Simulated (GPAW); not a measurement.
# benzene-1,4-dithiol between two Ag chains: relaxation, then transmission at several levels

How well does benzene-1,4-dithiol between two Ag chains conduct once its atoms have relaxed, and how much do cheaper levels lose?

Method: GPAW LCAO, PAW setups; relaxation of the junction within the symmetry of its start, lead ends held, in the first sound run; inputs show where later runs differ, in GPAW 26.7.0.

### 1. Starting point

The cell holds 26 atoms: 14 Ag, 2 S, 4 H and 6 C. Its edges and angles: a = 11.445 Å, b = 9.011 Å, c = 43.531 Å, α = 90.0°, β = 90.0°, γ = 90.0°. Regions: left lead, 7 atoms (7 Ag); channel, 12 atoms (2 S, 4 H and 6 C); right lead, 7 atoms (7 Ag). Vacuum lies along a and b. The structure is stacked along c, and the current runs across the ab planes.

### 2. Relaxation

Transmission follows bond lengths closely, so the atoms between the held lead ends are relaxed first, within whatever symmetry the start has.

Input file run.py:

```python
import json
from ase import Atoms
from ase.constraints import FixAtoms
from ase.optimize import BFGS
from gpaw import GPAW, FermiDirac

device = Atoms(
    ['Ag', 'Ag', 'Ag', 'Ag', 'Ag', 'Ag', 'Ag', 'S', 'H', 'C', 'C', 'H', 'C', 'C', 'H', 'C', 'C', 'H', 'S', 'Ag', 'Ag', 'Ag', 'Ag', 'Ag', 'Ag', 'Ag'],
    positions=[
        [5.72270, 4.50563, 1.33000],
        [5.72270, 4.50563, 3.99000],
        [5.72270, 4.50563, 6.65000],
        [5.72270, 4.50563, 9.31000],
        [5.72270, 4.50563, 11.97000],
        [5.72270, 4.50563, 14.63000],
        [5.72270, 4.50563, 17.29000],
        [4.36413, 5.75283, 18.88762],
        [7.16193, 5.76127, 19.74372],
        [5.13038, 5.74219, 20.49257],
        [6.52125, 5.74909, 20.62191],
        [3.25000, 5.75734, 21.55932],
        [4.33470, 5.74920, 21.64081],
        [7.11069, 5.74920, 21.89044],
        [8.19539, 5.75734, 21.97193],
        [4.92414, 5.74909, 22.90934],
        [6.31501, 5.74219, 23.03868],
        [4.28347, 5.76127, 23.78753],
        [7.08126, 5.75284, 24.64363],
        [5.72270, 4.50563, 26.24125],
        [5.72270, 4.50563, 28.90125],
        [5.72270, 4.50563, 31.56125],
        [5.72270, 4.50563, 34.22125],
        [5.72270, 4.50563, 36.88125],
        [5.72270, 4.50563, 39.54125],
        [5.72270, 4.50563, 42.20125]],
    cell=[[11.44539, 0.0, 0.0], [0.0, 9.01127, 0.0], [0.0, 0.0, 43.53125]],
    pbc=True)

device.set_constraint(FixAtoms([0, 1, 2, 3, 4, 5, 20, 21, 22, 23, 24, 25]))
device.calc = GPAW(mode='lcao', basis='dzp', xc='PBE', h=0.18,
                   kpts={'size': (1, 1, 2), 'gamma': True},
                   symmetry={'tolerance': 1e-3, 'extra_ids': [1, 1, 1, 1, 1, 1, 0, 0, 0, 0, 0, 0, 0, 0, 0, 0, 0, 0, 0, 0, 1, 1, 1, 1, 1, 1]},
                   occupations=FermiDirac(0.1), maxiter=250,
                   mixer=dict(beta=0.1, nmaxold=8, weight=100.0),
                   convergence=dict(density=0.0001), txt='relax.txt')
path = []
opt = BFGS(device, maxstep=0.15)
opt.attach(lambda: path.append((device.get_potential_energy(), device.positions.tolist(), device.get_forces().tolist())))
relaxed = bool(opt.run(fmax=0.05, steps=50))
json.dump(dict(relaxed=relaxed, path=path, positions=device.positions.tolist(), moments=device.get_magnetic_moments().tolist(),
               forces=device.get_forces(apply_constraint=False).tolist()), open('result.json', 'w'))
```

Launch:

```console
$ OMP_NUM_THREADS=1 OPENBLAS_NUM_THREADS=1 python run.py
```

Output:

```text
Step          Energy          fmax
BFGS:    0      -86.411740        2.076716
BFGS:    1      -86.519031        1.165685
BFGS:    2      -86.556130        0.369379
BFGS:    3      -86.571975        0.253034
BFGS:    4      -86.582345        0.184010
BFGS:    5      -86.586113        0.109742
BFGS:    6      -86.588246        0.154275
BFGS:    7      -86.591730        0.198967
BFGS:    8      -86.596722        0.227504
BFGS:    9      -86.600358        0.268144
BFGS:   10      -86.605838        0.121971
BFGS:   11      -86.607230        0.102864
BFGS:   12      -86.609146        0.126688
BFGS:   13      -86.610544        0.155189
BFGS:   14      -86.612140        0.227107
BFGS:   15      -86.616056        0.103650
[...]
BFGS:   40      -86.828618        1.023069
BFGS:   41      -86.893309        0.062283
BFGS:   42      -86.893667        0.061990
BFGS:   43      -86.891433        0.236962
BFGS:   44      -86.894818        0.069180
BFGS:   45      -86.895380        0.057068
BFGS:   46      -86.891650        0.306733
BFGS:   47      -86.895807        0.046633
```

It took 44 min on 1 thread of Arm Neoverse V2, shared host; peak memory 2.4 GiB.

The steps of the relaxation (22 of 48):

```tsv
step	energy less that of the first step (eV)	largest force (eV/Å)
1	0.0000	2.0767
3	-0.1450	0.3694
5	-0.1712	0.1840
8	-0.1802	0.1990
10	-0.1867	0.2681
12	-0.1943	0.1029
14	-0.1971	0.1552
17	-0.2036	0.0815
19	-0.2095	0.2186
21	-0.2286	0.2952
23	-0.2940	0.6616
26	-0.3956	0.7849
28	-0.4323	0.3985
30	-0.4568	0.2802
32	-0.4674	0.1369
35	-0.4774	0.1009
37	-0.4793	0.1591
39	-0.4802	0.1110
41	-0.4174	1.0231
44	-0.4806	0.2370
46	-0.4843	0.0571
48	-0.4850	0.0466
```

The atoms that moved most (Å):

```tsv
atom	dx	dy	dz	length
Ag20	0.276	1.139	0.274	1.204
Ag7	-0.276	1.139	-0.274	1.204
S8	-0.229	-0.104	0.127	0.282
S19	0.229	-0.104	-0.127	0.282
H12	-0.042	-0.190	0.114	0.226
H15	0.042	-0.190	-0.114	0.226
H18	0.091	-0.170	0.110	0.222
H9	-0.091	-0.170	-0.110	0.222
```

Final coordinates:

```cif
data_structure
_symmetry_space_group_name_H-M 'P 1'
_symmetry_Int_Tables_number 1
_cell_length_a 11.4454
_cell_length_b 9.0113
_cell_length_c 43.5312
_cell_angle_alpha 90.000
_cell_angle_beta 90.000
_cell_angle_gamma 90.000
_cell_volume 4489.70
loop_
_atom_site_label
_atom_site_type_symbol
_atom_site_fract_x
_atom_site_fract_y
_atom_site_fract_z
_atom_site_occupancy
Ag1 Ag 0.50000 0.50000 0.03055 1
Ag2 Ag 0.50000 0.50000 0.09166 1
Ag3 Ag 0.50000 0.50000 0.15276 1
Ag4 Ag 0.50000 0.50000 0.21387 1
Ag5 Ag 0.50000 0.50000 0.27497 1
Ag6 Ag 0.50000 0.50000 0.33608 1
Ag7 Ag 0.47586 0.62640 0.39089 1
S8 S 0.36130 0.62683 0.43681 1
H9 H 0.61777 0.62046 0.45103 1
C10 C 0.44158 0.62034 0.47069 1
C11 C 0.56649 0.61951 0.47264 1
H12 H 0.28028 0.61778 0.49788 1
C13 C 0.37698 0.61820 0.49900 1
C14 C 0.62302 0.61820 0.50100 1
H15 H 0.71972 0.61778 0.50212 1
C16 C 0.43351 0.61951 0.52736 1
C17 C 0.55842 0.62034 0.52931 1
H18 H 0.38223 0.62046 0.54897 1
S19 S 0.63870 0.62684 0.56319 1
Ag20 Ag 0.52414 0.62640 0.60911 1
Ag21 Ag 0.50000 0.50000 0.66392 1
Ag22 Ag 0.50000 0.50000 0.72503 1
Ag23 Ag 0.50000 0.50000 0.78613 1
Ag24 Ag 0.50000 0.50000 0.84724 1
Ag25 Ag 0.50000 0.50000 0.90834 1
Ag26 Ag 0.50000 0.50000 0.96945 1
```

The relaxation lowered the energy of the cell by 0.485 eV (energies extrapolated to zero smearing; the optimiser's log prints free energies). The largest force left on a free atom is 0.047 eV/Å.

### 3. GPAW, dzp

The script solves lead and junction separately, takes H and S in the orbital basis, and joins semi-infinite leads through their self-energies; the dzp basis is the working standard.

This step: GPAW LCAO, PAW setups; Landauer transmission from Green's functions with principal layers (ASE), zero bias (GPAW 26.7.0).

Input file run.py:

```python
import json
import numpy as np
from ase import Atoms
from ase.transport.calculators import TransportCalculator
from gpaw import GPAW, FermiDirac
from gpaw.lcao.tools import get_lcao_hamiltonian
from scipy.linalg import eigh

# The junction with lead layers at both ends, along the third cell vector
device = Atoms(
    ['Ag', 'Ag', 'Ag', 'Ag', 'Ag', 'Ag', 'Ag', 'S', 'H', 'C', 'C', 'H', 'C', 'C', 'H', 'C', 'C', 'H', 'S', 'Ag', 'Ag', 'Ag', 'Ag', 'Ag', 'Ag', 'Ag'],
    positions=[
        [5.72270, 4.50563, 1.33000],
        [5.72270, 4.50563, 3.99000],
        [5.72270, 4.50563, 6.65000],
        [5.72270, 4.50563, 9.31000],
        [5.72270, 4.50563, 11.97000],
        [5.72270, 4.50563, 14.63000],
        [5.44638, 5.64464, 17.01574],
        [4.13526, 5.64858, 19.01471],
        [7.07059, 5.59111, 19.63379],
        [5.05410, 5.59004, 20.48989],
        [6.48369, 5.58255, 20.57462],
        [3.20797, 5.56700, 21.67326],
        [4.31468, 5.57072, 21.72229],
        [7.13071, 5.57072, 21.80896],
        [8.23742, 5.56700, 21.85799],
        [4.96170, 5.58255, 22.95663],
        [6.39129, 5.59004, 23.04136],
        [4.37481, 5.59111, 23.89746],
        [7.31013, 5.64859, 24.51654],
        [5.99902, 5.64464, 26.51551],
        [5.72270, 4.50563, 28.90125],
        [5.72270, 4.50563, 31.56125],
        [5.72270, 4.50563, 34.22125],
        [5.72270, 4.50563, 36.88125],
        [5.72270, 4.50563, 39.54125],
        [5.72270, 4.50563, 42.20125]],
    cell=[[11.44539, 0.0, 0.0], [0.0, 9.01127, 0.0], [0.0, 0.0, 43.53125]],
    pbc=True)

# One principal layer of the lead: the first 4 atoms of the device
lead = Atoms(
    ['Ag', 'Ag', 'Ag', 'Ag'],
    positions=[
        [5.72270, 4.50563, 1.33000],
        [5.72270, 4.50563, 3.99000],
        [5.72270, 4.50563, 6.65000],
        [5.72270, 4.50563, 9.31000]],
    cell=[[11.44539, 0.0, 0.0], [0.0, 9.01127, 0.0], [0.0, 0.0, 10.64]],
    pbc=True)

settings = dict(mode='lcao', basis='dzp', xc='PBE', h=0.2,
                occupations=FermiDirac(0.1), maxiter=250,
                mixer=dict(beta=0.1, nmaxold=8, weight=100.0),
                convergence=dict(density=0.0001))
energies = np.arange(-2, 2 + 1e-9, 0.025)
eta = 0.0001
n1, n2 = 1, 1
# k and -k transmit alike, so half of the mesh across the current serves
mesh = [(i, j) for i in range(n1) for j in range(n2) if (i, j) <= (-i % n1, -j % n2)]
weights = np.array([1 if (i, j) == (-i % n1, -j % n2) else 2 for i, j in mesh]) / (n1 * n2)

# [... helper functions left out ...]
fermi_lead = ground_state(lead, (1, 1, 11), 'lead.txt')
fermi_device = ground_state(device, (1, 1, 2), 'device.txt')
# [... loop over the mesh left out, but for ...]
        # Shift the lead onto the potential of the device's first layer
        shift = ((H[:, 0, 0] - H0[:, 0, 0]) / S0[0, 0]).real.mean()
# [...]
kT = 8.617333e-5 * 300
bias = [0.1, 0.2, 0.5, 1.0, 1.5, 2.0]
# [... integrals and printing left out ...]
```

Output:

```text
basis functions: device 502, principal layer 108
Fermi level: lead -3.9895 eV, device -3.8548 eV; lead shifted by 0.0005 eV
largest coupling past the next layer 3.56e-05 eV, largest misfit of the first layer 0.117 eV
  E-E_F (eV)   T (one spin)  channels
    -2.000    3.0635e-02    3.0000
    -1.975    2.5867e-02    3.0000
    -1.950    2.3623e-02    3.0000
    -1.925    2.2003e-02    3.0000
    -1.900    2.0595e-02    3.0000
    -1.875    1.9242e-02    3.0000
    -1.850    1.7865e-02    3.0000
    -1.825    1.6412e-02    3.0000
    -1.800    1.4837e-02    3.0000
    -1.775    1.2917e-02    1.0000
    -1.750    1.1518e-02    1.0000
    -1.725    1.0075e-02    1.0000
    -1.700    8.6235e-03    1.0000
    -1.675    7.1441e-03    1.0000
    -1.650    5.5285e-03    1.0000
    -1.625    3.4596e-03    1.0000
[...]
1.825    8.7236e-04    1.0000
     1.850    8.8337e-04    1.0000
     1.875    8.9263e-04    1.0000
     1.900    9.0000e-04    1.0000
     1.925    9.0533e-04    1.0000
     1.950    9.0844e-04    1.0000
     1.975    9.0915e-04    1.0000
     2.000    9.0727e-04    1.0000
conductance at 300 K: 0.26685 G0 a cell; thermopower 81.35 uV/K
current from the zero-bias T(E) at 0.1 V: 1.96 uA
current from the zero-bias T(E) at 0.2 V: 3.2104 uA
current from the zero-bias T(E) at 0.5 V: 3.9173 uA
current from the zero-bias T(E) at 1.0 V: 3.9814 uA
current from the zero-bias T(E) at 1.5 V: 3.9854 uA
current from the zero-bias T(E) at 2.0 V: 4.0326 uA
```

It took 2.4 min on 1 thread; peak memory 1.8 GiB.

This step gave:

```
conductance                                             : 0.2669 G₀
largest coupling past the next principal layer          : 3.56e-5 eV
largest misfit of the first principal layer             : 0.1174 eV
shift that aligns the lead                              : 5.48e-4 eV
basis functions of the junction                         : 502
basis functions of a principal layer                    : 108
transmission at the Fermi level (one spin)              : 0.1957
open channels of the lead at the Fermi level (one spin) : 1
```

One spin. The transmission, zone mean by energy, zero at the Fermi level:

```tsv
energy (eV)	transmission, zone mean
-2.000	0.0306
-1.900	0.0206
-1.800	0.0148
-1.700	0.00862
-1.600	6.2e-6
-1.500	4.0e-10
-1.400	1.0e-10
-1.300	6.7e-12
-1.200	0
-1.100	1.7e-11
-1.000	0.00543
-0.900	0.00259
-0.800	9.7e-4
-0.700	1.9e-4
-0.600	1.2e-6
-0.500	2.4e-4
-0.400	0.00110
-0.300	0.00358
-0.200	0.0123
-0.100	0.0840
-0.025	0.693
0.000	0.196
0.100	0.0145
0.200	0.00357
0.300	0.00115
0.400	3.8e-4
0.500	1.0e-4
0.600	1.2e-5
0.700	2.6e-6
0.800	3.4e-5
0.900	8.9e-5
1.000	1.6e-4
1.100	2.4e-4
1.200	3.3e-4
1.300	4.3e-4
1.400	5.3e-4
1.500	6.3e-4
1.600	7.2e-4
1.700	8.0e-4
1.800	8.6e-4
1.900	9.0e-4
2.000	9.1e-4
```

Crossings of the lead's bands, unfolded to its shortest repeat. Table of open channels, zone mean by energy, zero at the Fermi level:

energy (eV), open channels, zone mean and a bar:
```
   -2.000       3.00 ##############################
   -1.900       3.00 ##############################
   -1.800       3.00 ##############################
   -1.700       1.00 ##########
   -1.600       0.00 
   -1.500       0.00 
   -1.400       0.00 
   -1.300       0.00 
   -1.200       0.00 
   -1.100       0.00 
   -1.000       1.00 ##########
   -0.900       1.00 ##########
   -0.800       1.00 ##########
   -0.700       1.00 ##########
   -0.600       1.00 ##########
   -0.500       1.00 ##########
   -0.400       1.00 ##########
   -0.300       1.00 ##########
   -0.200       1.00 ##########
   -0.100       1.00 ##########
    0.000       1.00 ##########
    0.100       1.00 ##########
    0.200       1.00 ##########
    0.300       1.00 ##########
    0.400       1.00 ##########
    0.500       1.00 ##########
    0.600       1.00 ##########
    0.700       1.00 ##########
    0.800       1.00 ##########
    0.900       1.00 ##########
    1.000       1.00 ##########
    1.100       1.00 ##########
    1.200       1.00 ##########
    1.300       1.00 ##########
    1.400       1.00 ##########
    1.500       1.00 ##########
    1.600       1.00 ##########
    1.700       1.00 ##########
    1.800       1.00 ##########
    1.900       1.00 ##########
    2.000       1.00 ##########
```

Not self-consistent under bias; the bias window is split evenly. Current through one cell, from the zero-bias transmission against bias:

```tsv
bias (V)	current through one cell, from the zero-bias transmission (μA)
0.100	1.96
0.200	3.21
0.500	3.92
1.000	3.98
1.500	3.99
2.000	4.03
```

The transmission of the three most open eigenchannels by energy, zero at the Fermi level:

```tsv
energy (eV)	channel 1	channel 2	channel 3
-2.000	0.0301	5.7e-4	5.0e-7
-1.900	0.0203	3.4e-4	7.7e-8
-1.800	0.0147	1.2e-4	1.1e-8
-1.700	0.00862	0	0
-1.600	6.2e-6	0	0
-1.500	4.0e-10	0	0
-1.400	1.0e-10	0	0
-1.300	6.7e-12	0	0
-1.200	0	0	0
-1.100	1.7e-11	0	0
-1.000	0.00543	0	0
-0.900	0.00259	0	0
-0.800	9.7e-4	0	0
-0.700	1.9e-4	0	0
-0.600	1.2e-6	5.0e-12	0
-0.500	2.4e-4	0	0
-0.400	0.00110	0	0
-0.300	0.00358	0	0
-0.200	0.0123	0	0
-0.100	0.0840	0	0
0.000	0.196	0	0
0.100	0.0145	0	0
0.200	0.00357	0	0
0.300	0.00115	0	0
0.400	3.8e-4	0	0
0.500	1.0e-4	0	0
0.600	1.2e-5	0	0
0.700	2.6e-6	1.9e-12	0
0.800	3.4e-5	0	0
0.900	8.9e-5	0	0
1.000	1.6e-4	0	0
1.100	2.4e-4	0	0
1.200	3.3e-4	0	0
1.300	4.3e-4	0	0
1.400	5.3e-4	0	0
1.500	6.3e-4	0	0
1.600	7.2e-4	0	0
1.700	8.0e-4	0	0
1.800	8.6e-4	0	0
1.900	9.0e-4	0	0
2.000	9.1e-4	0	0
```

Couplings past the next layer reach 3.6e-5 eV, small enough to drop; the matrix elements of the cell's first layer differ from the bulk lead's by up to 0.12 eV. That layer keeps its own values in the calculation, and only beyond it is the lead taken as perfect. The Fermi levels of lead and junction count from different zeros of potential, one for each periodic cell; with both set to zero, the small remaining shift is what aligns them. By hand: G = 0.2669 × 77.48 μS = 20.7 μS, a resistance of 48.4 kΩ; at 0.1 V a linear junction would pass 2.07 μA, and the integral over the bias window gives 1.96 μA.

### 4. GPAW, szp: basis = "szp(dzp)"

One radial function a shell plus polarisation makes the matrices smaller; the question is what that costs.

run.py, as its differences from that of step 3:

```diff
@@ -52,3 +52,3 @@
 
-settings = dict(mode='lcao', basis='dzp', xc='PBE', h=0.2,
+settings = dict(mode='lcao', basis='szp(dzp)', xc='PBE', h=0.2,
                 occupations=FermiDirac(0.1), maxiter=250,
```

Output:

```text
basis functions: device 298, principal layer 60
Fermi level: lead -3.9395 eV, device -3.9735 eV; lead shifted by -0.0027 eV
largest coupling past the next layer 3.56e-05 eV, largest misfit of the first layer 0.138 eV
  E-E_F (eV)   T (one spin)  channels
    -2.000    1.8275e-02    3.0000
    -1.975    1.7612e-02    3.0000
    -1.950    1.7005e-02    3.0000
    -1.925    1.6434e-02    3.0000
    -1.900    1.5873e-02    3.0000
    -1.875    1.5291e-02    3.0000
    -1.850    1.4657e-02    3.0000
    -1.825    1.3939e-02    3.0000
    -1.800    1.3108e-02    3.0000
    -1.775    1.2128e-02    3.0000
    -1.750    1.0702e-02    3.0000
    -1.725    9.6927e-03    1.0000
    -1.700    8.7395e-03    1.0000
    -1.675    7.7951e-03    1.0000
    -1.650    6.8636e-03    1.0000
    -1.625    5.8161e-03    1.0000
[...]
1.825    6.8533e-04    1.0000
     1.850    7.1032e-04    1.0000
     1.875    7.3471e-04    1.0000
     1.900    7.5834e-04    1.0000
     1.925    7.8104e-04    1.0000
     1.950    8.0263e-04    1.0000
     1.975    8.2292e-04    1.0000
     2.000    8.4168e-04    1.0000
conductance at 300 K: 0.1454 G0 a cell; thermopower 141.1 uV/K
current from the zero-bias T(E) at 0.1 V: 1.2654 uA
current from the zero-bias T(E) at 0.2 V: 2.7618 uA
current from the zero-bias T(E) at 0.5 V: 4.0522 uA
current from the zero-bias T(E) at 1.0 V: 4.123 uA
current from the zero-bias T(E) at 1.5 V: 4.1382 uA
current from the zero-bias T(E) at 2.0 V: 4.2114 uA
```

Run time: 76 s. Hardware: 1 thread; peak memory 1.8 GiB.

This step gave:

* conductance: 0.1454 G₀
* largest misfit of the first principal layer: 0.1375 eV
* shift that aligns the lead: -0.002666 eV
* basis functions of the junction: 298
* basis functions of a principal layer: 60
* transmission at the Fermi level (one spin): 0.06665

One spin. Transmission, zone mean against energy, zero at the Fermi level:

```tsv
energy (eV)	transmission, zone mean
-2.000	0.0183
-1.900	0.0159
-1.800	0.0131
-1.700	0.00874
-1.600	0.00393
-1.500	0
-1.400	1.8e-11
-1.300	3.6e-12
-1.200	0
-1.100	1.4e-11
-1.000	0.00497
-0.900	0.00467
-0.800	0.00266
-0.700	0.00109
-0.600	2.4e-4
-0.500	2.6e-6
-0.400	4.8e-4
-0.300	0.00296
-0.200	0.0162
-0.100	0.323
-0.075	0.977
0.000	0.0666
0.100	0.0118
0.200	0.00407
0.300	0.00173
0.400	8.0e-4
0.500	3.7e-4
0.600	1.6e-4
0.700	5.5e-5
0.800	9.4e-6
0.900	5.7e-7
1.000	1.8e-5
1.100	5.6e-5
1.200	1.1e-4
1.300	1.8e-4
1.400	2.6e-4
1.500	3.5e-4
1.600	4.5e-4
1.700	5.6e-4
1.800	6.6e-4
1.900	7.6e-4
2.000	8.4e-4
```

Crossings of the lead's bands, unfolded to its shortest repeat. Open channels, zone mean against energy, zero at the Fermi level:

```tsv
energy (eV)	open channels, zone mean
-2.000	3
-1.900	3
-1.800	3
-1.700	1
-1.600	1
-1.500	0
-1.400	0
-1.300	0
-1.200	0
-1.100	0
-1.000	1
-0.900	1
-0.800	1
-0.700	1
-0.600	1
-0.500	1
-0.400	1
-0.300	1
-0.200	1
-0.100	1
0.000	1
0.100	1
0.200	1
0.300	1
0.400	1
0.500	1
0.600	1
0.700	1
0.800	1
0.900	1
1.000	1
1.100	1
1.200	1
1.300	1
1.400	1
1.500	1
1.600	1
1.700	1
1.800	1
1.900	1
2.000	1
```

Not self-consistent under bias; the bias window is split evenly. The current through one cell, from the zero-bias transmission by bias:

```tsv
bias (V)	current through one cell, from the zero-bias transmission (μA)
0.100	1.27
0.200	2.76
0.500	4.05
1.000	4.12
1.500	4.14
2.000	4.21
```

The transmission of the three most open eigenchannels by energy, zero at the Fermi level:

```tsv
energy (eV)	channel 1	channel 2	channel 3
-2.000	0.0177	5.5e-4	1.6e-5
-1.900	0.0155	3.7e-4	8.7e-6
-1.800	0.0129	2.1e-4	3.2e-6
-1.700	0.00874	0	0
-1.600	0.00393	0	0
-1.500	0	0	0
-1.400	1.8e-11	0	0
-1.300	3.6e-12	0	0
-1.200	0	0	0
-1.100	1.4e-11	0	0
-1.000	0.00497	0	0
-0.900	0.00467	0	0
-0.800	0.00266	0	0
-0.700	0.00109	0	0
-0.600	2.4e-4	0	0
-0.500	2.6e-6	0	0
-0.400	4.8e-4	0	0
-0.300	0.00296	0	0
-0.200	0.0162	0	0
-0.100	0.323	0	0
0.000	0.0666	0	0
0.100	0.0118	0	0
0.200	0.00407	0	0
0.300	0.00173	0	0
0.400	8.0e-4	0	0
0.500	3.7e-4	0	0
0.600	1.6e-4	0	0
0.700	5.5e-5	0	0
0.800	9.4e-6	0	0
0.900	5.7e-7	8.7e-12	0
1.000	1.8e-5	0	0
1.100	5.6e-5	0	0
1.200	1.1e-4	0	0
1.300	1.8e-4	0	0
1.400	2.6e-4	0	0
1.500	3.5e-4	0	0
1.600	4.5e-4	0	0
1.700	5.6e-4	0	0
1.800	6.6e-4	0	0
1.900	7.6e-4	0	0
2.000	8.4e-4	0	0
```

The conductance, 0.145 G₀, lies 46 % below that of the dzp run. One computed point stands apart from its neighbours (T = 0.977 at -0.075 eV, between 0.323 and 0.412), which enters the thermal average.

[end of part 1 of 3]

[Logs are printed without paths, hosts, clocks, repeated set-up lines and the standing remarks that a program may print on its own settings, such as how far it seeks lower states.]

[Hosts, paths, dates, database ids (printed as entryN), source tags and the programs' standing remarks are cut or masked in the printed files.]
